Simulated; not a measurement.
# Stack of 2H-CrTe2 under F-SiSi-F chair, unshifted in a perpendicular field, part 3 of 4

Wanted: the out-of-plane response of the stack of 2H-CrTe2 under F-SiSi-F chair, unshifted. A positive field points along +c.

Plane-wave DFT, PBE-D3(BJ), built-in PAW (the session's first sound run).

So far. Step 8 (Single point, field -0.25 V/Å): The dipole is -0.251 e·Å, -0.177 e·Å from its value without field, and the gap 0.216 eV.

**9. Response, atoms held**

This step: plane-wave DFT, PBE-D3(BJ), built-in PAW; response to a field along the normal, atoms held.

The dipoles give the slope, and the difference of two potentials shows where the field is screened.

This step gave:

* equivalent conductor thickness p/(ε₀AE): 10.96 Å
* distance between the outer atoms: 10.05 Å

Table of dipole of the cell by applied field:

```csv
applied field (V/Å),dipole of the cell (e·Å)
-0.250,-0.251
-0.030,-0.0957
0.000,-0.0745
0.030,-0.0534
0.150,0.0312
0.250,0.102
```

Local field over the applied field, running mean. From the potentials at -0.03 and 0.03 V/Å; running mean over 2.5 Å. Table of local field over applied field by z:

z (Å), local field over applied field and a bar:
```
      4.5      0.996 ##############################
      5.0      0.989 ##############################
      5.5      0.971 #############################
      6.0      0.930 ############################
      6.5      0.844 #########################
      7.0      0.705 #####################
      7.5      0.537 ################
      8.0      0.367 ###########
      8.5      0.212 ######
      9.0      0.098 ##
      9.5      0.047 #
     10.0      0.029 
     10.5      0.022 
     11.0      0.019 
     11.5      0.023 
     12.0      0.024 
     12.5      0.028 
     13.0      0.034 
     13.5      0.045 #
     14.0      0.050 #
     14.5      0.054 #
     15.0      0.063 #
     15.5      0.064 #
     16.0      0.049 #
     16.5      0.063 #
     17.0      0.120 ###
     17.5      0.180 #####
     18.0      0.264 ########
     18.5      0.399 ############
     19.0      0.549 ################
     19.5      0.673 ####################
     20.0      0.791 ########################
     20.5      0.894 ###########################
     21.0      0.964 #############################
     21.5      0.990 ##############################
     22.0      0.998 ##############################
     22.5      0.999 ##############################
     23.0      1.000 ##############################
     23.5      1.000 ##############################
```

Electrons, planar mean, per unit field. The induced electron density by z:

```csv
z (Å),induced electron density (e/Å³ per V/Å)
4.5,1.9e-5
5.0,5.4e-5
5.5,1.4e-4
6.0,3.6e-4
6.5,8.5e-4
7.0,0.00182
7.5,0.00310
8.0,0.00289
8.5,8.2e-4
9.0,5.5e-4
9.5,5.1e-4
10.0,-2.2e-4
10.5,2.3e-4
11.0,-7.4e-4
11.5,5.5e-4
12.0,3.6e-5
12.5,-3.9e-4
13.0,-5.3e-5
13.5,-1.4e-4
14.0,-8.8e-5
14.5,2.2e-4
15.0,-3.6e-5
15.5,-4.1e-4
16.0,-3.1e-4
16.5,0.00116
17.0,3.6e-4
17.5,-0.00326
18.0,-0.00150
18.5,-1.2e-5
19.0,-0.00118
19.5,-0.00286
20.0,-0.00171
20.5,-5.1e-4
21.0,-1.3e-4
21.5,-2.9e-5
22.0,-6.6e-6
22.5,-1.5e-6
23.0,-3.8e-7
23.5,-1.5e-7
```

The smaller of the gaps on the path and on the k-mesh, counted as 0 under 0.03 eV. Gap against applied field:

```csv
applied field (V/Å),gap (eV)
-0.250,0.216
-0.030,0.209
0.000,0.204
0.030,0.199
0.150,0.179
0.250,0.165
```

By hand: between -0.03 and 0.03 V/Å the dipole changes by 0.04231 e·Å, a slope of 0.7052 e·Å²/V. A perfect conductor of thickness t has p = ε₀AEt, so t = 180.95 × 0.7052 / 11.643 = 10.96 Å (e/ε₀ = 180.95 V·Å, A in Å²).

The induced dipole is that of a conductor 10.96 Å thick.

**10. Relaxing in the field, field 0.1 V/Å**

This step: plane-wave DFT, PBE-D3(BJ), built-in PAW.

Now the atoms may follow the field. A weak field makes forces of meV/Å to tens of meV/Å, so the force tolerance is set well below the usual one.

The input, input.yaml:

```yaml
crystal:
  lattice:
    - [3.6666396229, 0.0, 0.0]
    - [-1.8333198115, 3.17540306, 0.0]
    - [0.0, 0.0, 28.0513468454]
  atoms:
    - { symbol: Te, position: [0.3333333333, 0.6666666667, 0.3208402095] }
    - { symbol: Cr, position: [0.0, 0.0, 0.379528974] }
    - { symbol: Te, position: [0.3333333333, 0.6666666667, 0.4377482035] }
    - { symbol: F, position: [0.6666666667, 0.3333333333, 0.5340740716] }
    - { symbol: Si, position: [0.6666666667, 0.3333333333, 0.5922757722] }
    - { symbol: Si, position: [0.3333333333, 0.6666666667, 0.6214164478] }
    - { symbol: F, position: [0.3333333333, 0.6666666667, 0.6791597905] }
kpoints:
  mp_grid: { grid: [12, 12, 1] }
hamiltonian:
  xc: pbe
  dispersion: d3bj
scf:
  occupations: { method: fermi_dirac, width: 0.05 }
  convergence: { dr2_threshold: 1.0e-10 }
efield:
  axis: 3
  dipole_correction: true
  ramp_position: 0.9383
  ramp_width: 0.0945
  amplitude: 0.1
relax:
  f_tol: 0.001
  max_steps: 60
output:
  write_potential: true
  write_density: true
  volumetric_format: npy
```

Command:

```console
dft run input.yaml --threads 4 --pin off --max-ram 6144MiB --backend cpu --events-out ev --progress --plain --runs-dir out
```

Numbers of over 12 decimals in the logs are rounded to 6 here.

Output:

```text
[...]
Crystal: 7 atoms, lattice volume = 326.603 Å³
Basis set: ecut = 420 eV, 6345 PW (Γ), exchange–correlation on 50×50×384 points (8 copies of the dense FFT grid, shifted against one another)
Bands: 41, of which v1, the nominal top of the filled ones, is band 34 counted from 1 (33 counted from 0)
Symmetry: 6 space group operations
[...]
k-points: 19 of 144 (time reversal used)
[...]
SCF iter   1: F=—  HF=-20232.769352 eV  |F-HF|=—  |Δ(HF+E_count)|=         —  Δρ=9.75e-2  dr2=6.55e1  ethr=3.10e-3  p=0.076 e·Å  D=4.19e-2 V/Å  ΔV_dip=-1.18 eV  dr2_dipole=1.02e1  V_vac-E_F(+/−)=5.56/4.26 eV  ⟨swp⟩=11.3  Hψ=4001  notcnv=0
[...]
SCF iter  19: F=-20228.733339 eV  HF=-20228.733339 eV  |F-HF|=6.55e-11  |Δ(HF+E_count)|=   1.88e-9  Δρ=4.77e-8  dr2=4.86e-12  ethr=1.00e-12  p=-0.004 e·Å  D=-2.36e-3 V/Å  ΔV_dip=0.07 eV  dr2_dipole=1.32e-13  V_vac-E_F(+/−)=6.71/4.17 eV  ⟨swp⟩=7.2  Hψ=3775  notcnv=0
SCF 1 converged in 19 iterations: F = -20228.733339 eV  dr2 = 4.86e-12
[...]
relax step   1: F+E_penalty+E_count = -20228.73333862 eV  Δ(F+E_penalty+E_count) = +0.000e0 eV  max|allowed force component| = 5.559e-2 eV/Å  Δτ_max = 0.0000 Å  (19 SCF iters, accepted)
[...]
SCF iter  10: F=-20228.733362 eV  HF=-20228.733362 eV  |F-HF|=5.09e-11  |Δ(HF+E_count)|=  9.09e-11  Δρ=1.10e-7  dr2=3.13e-11  ethr=1.00e-12  p=-0.004 e·Å  D=-1.98e-3 V/Å  ΔV_dip=0.06 eV  dr2_dipole=3.48e-13  V_vac-E_F(+/−)=6.70/4.17 eV  ⟨swp⟩=7.5  Hψ=3788  notcnv=0
SCF 2 converged in 10 iterations: F = -20228.733362 eV  dr2 = 3.13e-11
relax step   2: F+E_penalty+E_count = -20228.73336224 eV  Δ(F+E_penalty+E_count) = -2.361e-5 eV  max|allowed force component| = 3.081e-2 eV/Å  Δτ_max = 0.0035 Å  (10 SCF iters, accepted)
SCF iter   1: F=—  HF=-20228.733381 eV  |F-HF|=—  |Δ(HF+E_count)|=         —  Δρ=6.40e-5  dr2=1.35e-5  ethr=2.33e-7  p=-0.004 e·Å  D=-1.98e-3 V/Å  ΔV_dip=0.06 eV  dr2_dipole=4.98e-7  V_vac-E_F(+/−)=6.70/4.17 eV  ⟨swp⟩=2.0  Hψ=1508  notcnv=0  defer=13
[...]
SCF iter   9: F=-20228.733386 eV  HF=-20228.733386 eV  |F-HF|=0.00e0  |Δ(HF+E_count)|=  2.18e-11  Δρ=1.01e-7  dr2=2.51e-11  ethr=1.00e-12  p=-0.003 e·Å  D=-1.83e-3 V/Å  ΔV_dip=0.05 eV  dr2_dipole=7.33e-13  V_vac-E_F(+/−)=6.70/4.17 eV  ⟨swp⟩=7.9  Hψ=3893  notcnv=0
SCF 3 converged in 9 iterations: F = -20228.733386 eV  dr2 = 2.51e-11
relax step   3: F+E_penalty+E_count = -20228.73338615 eV  Δ(F+E_penalty+E_count) = -2.392e-5 eV  max|allowed force component| = 5.227e-3 eV/Å  Δτ_max = 0.0013 Å  (9 SCF iters, accepted)
[...]
relax step   4: F+E_penalty+E_count = -20228.73338634 eV  Δ(F+E_penalty+E_count) = -1.823e-7 eV  max|allowed force component| = 2.011e-3 eV/Å  Δτ_max = 0.0025 Å  (10 SCF iters, accepted)
SCF iter   1: F=—  HF=-20228.733363 eV  |F-HF|=—  |Δ(HF+E_count)|=         —  Δρ=7.83e-5  dr2=1.03e-5  ethr=1.50e-7  p=-0.003 e·Å  D=-1.81e-3 V/Å  ΔV_dip=0.05 eV  dr2_dipole=1.43e-8  V_vac-E_F(+/−)=6.70/4.17 eV  ⟨swp⟩=2.0  Hψ=1508  notcnv=0  defer=13
[...]
SCF iter   9: F=-20228.733387 eV  HF=-20228.733387 eV  |F-HF|=2.18e-11  |Δ(HF+E_count)|=  1.67e-10  Δρ=1.07e-7  dr2=3.95e-11  ethr=1.00e-12  p=-0.003 e·Å  D=-1.81e-3 V/Å  ΔV_dip=0.05 eV  dr2_dipole=2.00e-14  V_vac-E_F(+/−)=6.70/4.17 eV  ⟨swp⟩=7.2  Hψ=3857  notcnv=0
SCF 5 converged in 9 iterations: F = -20228.733387 eV  dr2 = 3.95e-11
relax step   5: F+E_penalty+E_count = -20228.73338736 eV  Δ(F+E_penalty+E_count) = -1.025e-6 eV  max|allowed force component| = 1.413e-4 eV/Å  Δτ_max = 0.0009 Å  (9 SCF iters, accepted)
[...]
the band table was solved once a step of the walk had ended and its energy, with any forces and stress, was formed, with the checks that follow a solve (3794 applications of the Hamiltonian). They found nothing against the state; the energy, forces and stress were not computed again (output.eigenvalues in the input reference)
[...]
SCF converged after 9 iterations
Free energy (F): -20228.733387 eV
[...]
Internal energy: -20228.729891 eV  (E = F + TS)
E sigma→0 (E₀):  -20228.731639 eV
Entropy (-TS):   -0.003496 eV (-0.499 meV/atom)
Fermi energy:    0.312313 eV
Dipole field:    D = -0.001813 V/Å  (p = -0.003272 e·Å, saw-weighted, corrected)
Work function:   not extracted (applied field tilts the vacuum); planar V_es + V_field profile in the machine report
[...]
--- Forces (eV/Å), atoms counted from 1 ---
  atom   1  Te    -0.00000000    -0.00000000    -0.00013947
  atom   2  Cr     0.00000000     0.00000000    -0.00004137
  atom   3  Te    -0.00000000    -0.00000000    -0.00005574
  atom   4  F     -0.00000000    -0.00000000     0.00007341
  atom   5  Si     0.00000000     0.00000000     0.00005460
  atom   6  Si    -0.00000000    -0.00000000     0.00006654
  atom   7  F      0.00000000    -0.00000000     0.00005450
  max |Σ_I F_I| component: 1.25e-5 eV/Å
--- Band table (eV; the first three rows and the last of 19) ---
  k-point 0: bands = [... 30 lower, -0.6128, 0.0515, 0.2011, 0.2011, 0.3827, 2.6977, 2.6977, 2.7456, ... 3 higher]
  k-point 1: bands = [... 30 lower, -0.5141, -0.4183, 0.0268, 0.1435, 0.5241, 2.2669, 2.3606, 2.5167, ... 3 higher]
  k-point 2: bands = [... 30 lower, -0.9119, -0.3685, -0.3506, 0.0574, 0.7243, 1.6142, 1.8279, 2.0700, ... 3 higher]
  k-point 18: bands = [... 30 lower, -2.6778, -2.6074, -0.7710, 0.0504, 0.4500, 1.3154, 1.6501, 2.9356, ... 3 higher]
--- Relaxed structure (5 steps of the walk, 5 accepted, 0 SCFs on fresh bases) ---
  F+E_penalty+E_count = -20228.73338736 eV   max|allowed force component| = 1.413e-4 eV/Å
  atoms:
    - { symbol: Te, position: [0.333333, 0.666667, 0.320800] }
    - { symbol: Cr, position: [-4.758098676895717e-17, -5.286776307823461e-17, 0.379464] }
    - { symbol: Te, position: [0.333333, 0.666667, 0.437720] }
    - { symbol: F, position: [0.666667, 0.333333, 0.534097] }
    - { symbol: Si, position: [0.666667, 0.333333, 0.592307] }
    - { symbol: Si, position: [0.333333, 0.666667, 0.621484] }
    - { symbol: F, position: [0.333333, 0.666667, 0.679172] }
```

It took 31 s on 4 threads of Intel Xeon Platinum 8375C at 2.90GHz (Ice Lake), shared host; peak memory 0.81 GiB.

No atom moved by 0.005 Å in the relaxation.

Numbers from this step:

- energy at zero smearing: -20228.7316 eV
- dipole along the normal: -0.003272 e·Å

The relaxation took 5 steps and lowered the energy by 4.9e-5 eV; the largest force on the free atoms ends at 1.4e-4 eV/Å.

The dipole is -0.00327 e·Å, 0.0713 e·Å from its value without field, and the gap on the mesh 0.182 eV.

**11. Relaxing in the field, field -0.1 V/Å**

The opposite sign, again from the field-free geometry; the difference of the two cancels what relaxes without a field.

input.yaml, as its differences from that of step 10:

```diff
@@ -26,3 +26,3 @@
   ramp_width: 0.0945
-  amplitude: 0.1
+  amplitude: -0.1
 relax:
```

Output:

```text
[...]
Crystal: 7 atoms, lattice volume = 326.603 Å³
Basis set: ecut = 420 eV, 6345 PW (Γ), exchange–correlation on 50×50×384 points (8 copies of the dense FFT grid, shifted against one another)
Bands: 41, of which v1, the nominal top of the filled ones, is band 34 counted from 1 (33 counted from 0)
Symmetry: 6 space group operations
[...]
atoms:
    - { symbol: Te, position: [0.333333, 0.666667, 0.320840] }
    - { symbol: Cr, position: [-4.758098676895716e-17, -5.286776307823459e-17, 0.379567] }
    - { symbol: Te, position: [0.333333, 0.666667, 0.437742] }
    - { symbol: F, position: [0.666667, 0.333333, 0.534061] }
    - { symbol: Si, position: [0.666667, 0.333333, 0.592257] }
    - { symbol: Si, position: [0.333333, 0.666667, 0.621387] }
    - { symbol: F, position: [0.333333, 0.666667, 0.679190] }
[key lines of the parts left out:]
SCF converged after 8 iterations
Free energy (F): -20228.748343 eV
Fermi energy:    0.355587 eV
Dipole field:    D = -0.081057 V/Å  (p = -0.146301 e·Å, saw-weighted, corrected)
```

Elapsed: 31 s, on 4 threads; peak memory 0.81 GiB.

Hardly anything moved in the relaxation; the energy changed by under 0.2 meV an atom.

Numbers from this step:

| Item | Value |
| --- | --- |
| energy at zero smearing | -20228.7466 eV |
| dipole along the normal | -0.1463 e·Å |

The relaxation took 6 steps and lowered the energy by 5.3e-5 eV; the largest force on the free atoms ends at 8.3e-5 eV/Å.

The dipole is -0.146 e·Å, -0.0718 e·Å from its value without field, and the gap on the mesh 0.219 eV.

**12. Response, atoms relaxed**

This step: plane-wave DFT, PBE-D3(BJ), built-in PAW; response to a field along the normal, atoms relaxed.

The same analysis on the two relaxed runs holds the ionic part too; their mesh is coarser, so small differences from the held value can come from that.

Numbers from this step:

| Property | Result |
| --- | --- |
| equivalent conductor thickness p/(ε₀AE) | 11.11 Å |

The dipole of the cell by applied field:

```csv
applied field (V/Å),dipole of the cell (e·Å)
-0.1000,-0.146
0.1000,-0.00327
```

Local field over the applied field, running mean. From the potentials at -0.1 and 0.1 V/Å; running mean over 2.5 Å. Local field over applied field against z:

```csv
z (Å),local field over applied field
5,0.988
6,0.926
7,0.687
8,0.339
9,0.0622
10,0.0722
11,0.0579
12,0.0196
13,0.0146
14,0.0518
15,0.104
16,0.0350
17,0.0111
18,0.170
19,0.570
20,0.801
21,0.958
22,0.998
23,1.000
```

The induced electron density oscillates, so the rows of the table below give means over windows of 1 Å about each position, cut where the curve ends. Its maxima inside the range that stand out by 2 % of the span (Å: e/Å³ per V/Å): 8.6: 0.0123, 10.4: 0.0309, 12.0: 0.00488, 13.7: -7.3e-4, 15.2: 0.00587, 17.2: 7.1e-4, 18.6: 0.00387. Its minima: 9.4: -0.00955, 11.0: -0.0335, 12.6: -0.00689, 14.8: -0.00691, 16.5: -0.00247, 17.7: -6.8e-4, 19.4: -0.00583.

Electrons, planar mean, per unit field. Table of induced electron density by z; means over each step:

```csv
z (Å),induced electron density (e/Å³ per V/Å)
5,6.4e-5
6,4.2e-4
7,0.00211
8,0.00536
9,0.00141
10,0.0129
11,-0.0143
12,8.2e-4
13,-0.00333
14,-0.00156
15,-2.7e-4
16,-8.4e-4
17,-6.0e-4
18,9.7e-4
19,-6.1e-4
20,-0.00240
21,-1.8e-4
22,-9.5e-6
23,-5.0e-7
```

The induced dipole is that of a conductor 11.11 Å thick.

**13. With spin-orbit coupling, k-mesh 12×12×1**

This step: plane-wave DFT, PBE, fully relativistic PAW with spin-orbit coupling.

Heavy atoms split their bands by spin-orbit coupling, so this run uses fully relativistic files and two-component states.

input.yaml, the sections that differ from step 11:

```yaml
kpoints:
  mp_grid: { grid: [12, 12, 1] }
  band_path:
    path: [[0, 0, 0], [0.5, 0, 0], [0.33333333, 0.33333333, 0], [0, 0, 0]]
    npoints: 16
hamiltonian:
  xc: pbe
  pseudopotentials: { kind: paw_fr }
magnetization:
  noncollinear: true
  spin_orbit: true
scf:
  occupations: { method: fermi_dirac, width: 0.05 }
  convergence: { dr2_threshold: 1.0e-09 }
efield:
  axis: 3
  dipole_correction: true
  ramp_position: 0.97
  ramp_width: 0.06
  amplitude: 0
# crystal, output: as in step 11
# relax: removed
```

Output:

```text
[...]
non-collinear run that drives no moment, with spin-orbit: no starting moment large enough to seed its density (crystal.atoms[].spin), no starting occupations that ask for one, no magnetisation constraint and no magnetic field, so the semilocal B_xc is pinned to zero
Crystal: 7 atoms, lattice volume = 326.603 Å³
Basis set: ecut = 420 eV, 6345 PW (Γ)
Bands: 82, of which v1, the nominal top of the filled ones, is band 68 counted from 1 (67 counted from 0)
Symmetry: 6 space group operations + 6 with time reversal
[...]
k-points: 19 of 144 (time reversal used)
Projection manifold: j_resolved (fully-relativistic pseudo-atomic orbitals)
[...]
SCF iter   1: F=—  HF=-20236.556669 eV  |F-HF|=—  |Δ(HF+E_count)|=         —  Δρ=9.73e-2  dr2=6.51e1  dr2_m=0.00e0 (ungated)  ethr=3.10e-3  |M|=0.00e0 ∫|m|=0.00e0 μB  |m|>n=0.0e0 m-floor=0.0e0 τ_xc=0.0e0  β_m=1.00  p=0.000 e·Å  D=5.12e-7 V/Å  ΔV_dip=-0.00 eV  dr2_dipole=1.01e1  V_vac-E_F(+/−)=4.93/4.93 eV  ⟨swp⟩=9.2  Hψ=8423  notcnv=0  defer=3
[...]
spin=Noncollinear: LDOS preconditioning applied to the charge; magnetization (m_x, m_y, m_z) channels mix plain (no charge-response kernel on spin).
SCF iter   2: F=—  HF=-20235.569997 eV  |F-HF|=—  |Δ(HF+E_count)|=   9.87e-1  Δρ=1.05e-1  dr2=3.67e1  dr2_m=0.00e0 (ungated)  ethr=3.10e-3  |M|=0.00e0 ∫|m|=0.00e0 μB  |m|>n=0.0e0 m-floor=0.0e0 τ_xc=0.0e0  β_m=0.58  p=-0.101 e·Å  D=-5.58e-2 V/Å  ΔV_dip=1.57 eV  dr2_dipole=1.32e-1  V_vac-E_F(+/−)=6.84/5.27 eV  ⟨swp⟩=4.0  Hψ=4129  notcnv=0  defer=90
[...]
SCF iter  15: F=-20232.537966 eV  HF=-20232.537966 eV  |F-HF|=4.19e-9  |Δ(HF+E_count)|=   3.19e-9  Δρ=4.78e-7  dr2=9.94e-10  dr2_m=0.00e0 (ungated)  ethr=1.47e-12  |M|=0.00e0 ∫|m|=0.00e0 μB  |m|>n=0.0e0 m-floor=0.0e0 τ_xc=0.0e0  p=-0.077 e·Å  D=-4.24e-2 V/Å  ΔV_dip=1.19 eV  dr2_dipole=6.99e-11  V_vac-E_F(+/−)=6.01/4.82 eV  ⟨swp⟩=13.9  Hψ=6681  notcnv=0
SCF 1 converged in 15 iterations: F = -20232.537966 eV  dr2 = 9.94e-10
[...]
SCF converged after 15 iterations
Magnetization: |M| = 0.0000 μB,  M = (+0.0000, +0.0000, +0.0000) μB
Absolute magnetization: 0.0000 μB (∫|m|)
  site 0: m = (+0.0000, +0.0000, +0.0000) μB, |m| = 0.0000 μB  (R = 1.11 Å)
  site 1: m = (+0.0000, +0.0000, +0.0000) μB, |m| = 0.0000 μB  (R = 1.10 Å)
  site 2: m = (+0.0000, +0.0000, +0.0000) μB, |m| = 0.0000 μB  (R = 1.10 Å)
  site 3: m = (+0.0000, +0.0000, +0.0000) μB, |m| = 0.0000 μB  (R = 0.67 Å)
  site 4: m = (+0.0000, +0.0000, +0.0000) μB, |m| = 0.0000 μB  (R = 0.67 Å)
  site 5: m = (+0.0000, +0.0000, +0.0000) μB, |m| = 0.0000 μB  (R = 0.67 Å)
  site 6: m = (+0.0000, +0.0000, +0.0000) μB, |m| = 0.0000 μB  (R = 0.67 Å)
Free energy (F): -20232.537966 eV
[...]
Internal energy: -20232.534224 eV  (E = F + TS)
E sigma→0 (E₀):  -20232.536095 eV
Entropy (-TS):   -0.003741 eV (-0.534 meV/atom)
Fermi energy:    0.327650 eV
Dipole field:    D = -0.042401 V/Å  (p = -0.076531 e·Å, saw-weighted, corrected)
Work function:   Φ+ = 6.0071 eV   Φ− = 4.8177 eV
[...]
--- Band table (eV; the first three rows and the last of 19) ---
  k-point 0: bands = [... 64 lower, 0.1747, 0.1747, 0.2109, 0.2109, 0.3925, 0.3925, 2.4189, 2.4189, ... 10 higher]
  k-point 1: bands = [... 64 lower, 0.0187, 0.0187, 0.1593, 0.1723, 0.4997, 0.5359, 2.1531, 2.1841, ... 10 higher]
  k-point 2: bands = [... 64 lower, -0.3472, -0.3370, 0.0858, 0.0949, 0.6970, 0.7293, 1.5882, 1.6134, ... 10 higher]
  k-point 18: bands = [... 64 lower, -0.7565, -0.7478, 0.0325, 0.1292, 0.4677, 0.4774, 1.3062, 1.3715, ... 10 higher]
```

Elapsed: 90 s, on 4 threads; peak memory 2.7 GiB.

Numbers from this step:

```yaml
energy_at_zero_smearing: -20232.5361 eV
dipole_along_the_normal: -0.07653 e·Å
gap_along_the_path: 0.1816 eV
smallest_direct_gap_along_the_path: 0.1816 eV
step_between_the_vacuum_levels: 1.189 eV
ionisation_energy_upper_face: 6.124 eV
electron_affinity_upper_face: 5.942 eV
ionisation_energy_lower_face: 4.934 eV
gap_the_smaller_of_path_and_mesh: 0.1816 eV
```

Electronic bands along the path, in eV, zero at the Fermi level of the run, which the smearing sets inside the gap:

```csv
point,band 65,band 66,band 67,band 68,band 69,band 70,band 71,band 72
Γ,-0.15,-0.15,-0.12,-0.12,0.06,0.06,2.09,2.09
halfway,-0.77,-0.77,-0.46,-0.44,0.69,0.70,0.94,0.94
M,-0.83,-0.83,-0.61,-0.61,0.40,0.40,0.50,0.50
halfway,-1.01,-1.00,-0.43,-0.35,0.30,0.31,0.75,0.78
K,-1.08,-1.08,-0.30,-0.20,0.14,0.15,0.98,1.04
halfway,-0.75,-0.58,-0.49,-0.47,0.75,0.78,0.86,0.88
Γ,-0.15,-0.15,-0.12,-0.12,0.06,0.06,2.09,2.09
```

The gap is 0.18 eV, with the valence edge 6.12 eV and the conduction edge 5.94 eV under the upper vacuum level.

[end of part 3 of 4]

[Logs are printed without paths, hosts, clocks, repeated set-up lines and the standing remarks that a program may print on its own settings, such as how far it seeks lower states.]

[Hosts, paths, dates, database ids (printed as entryN), source tags and the programs' standing remarks are cut or masked in the printed files.]

[Maps of the electrostatic potential energy from the program leave out the sawtooth potential of an applied field or a dipole correction, so their vacuum need not be flat; planar profiles and work functions include it.]
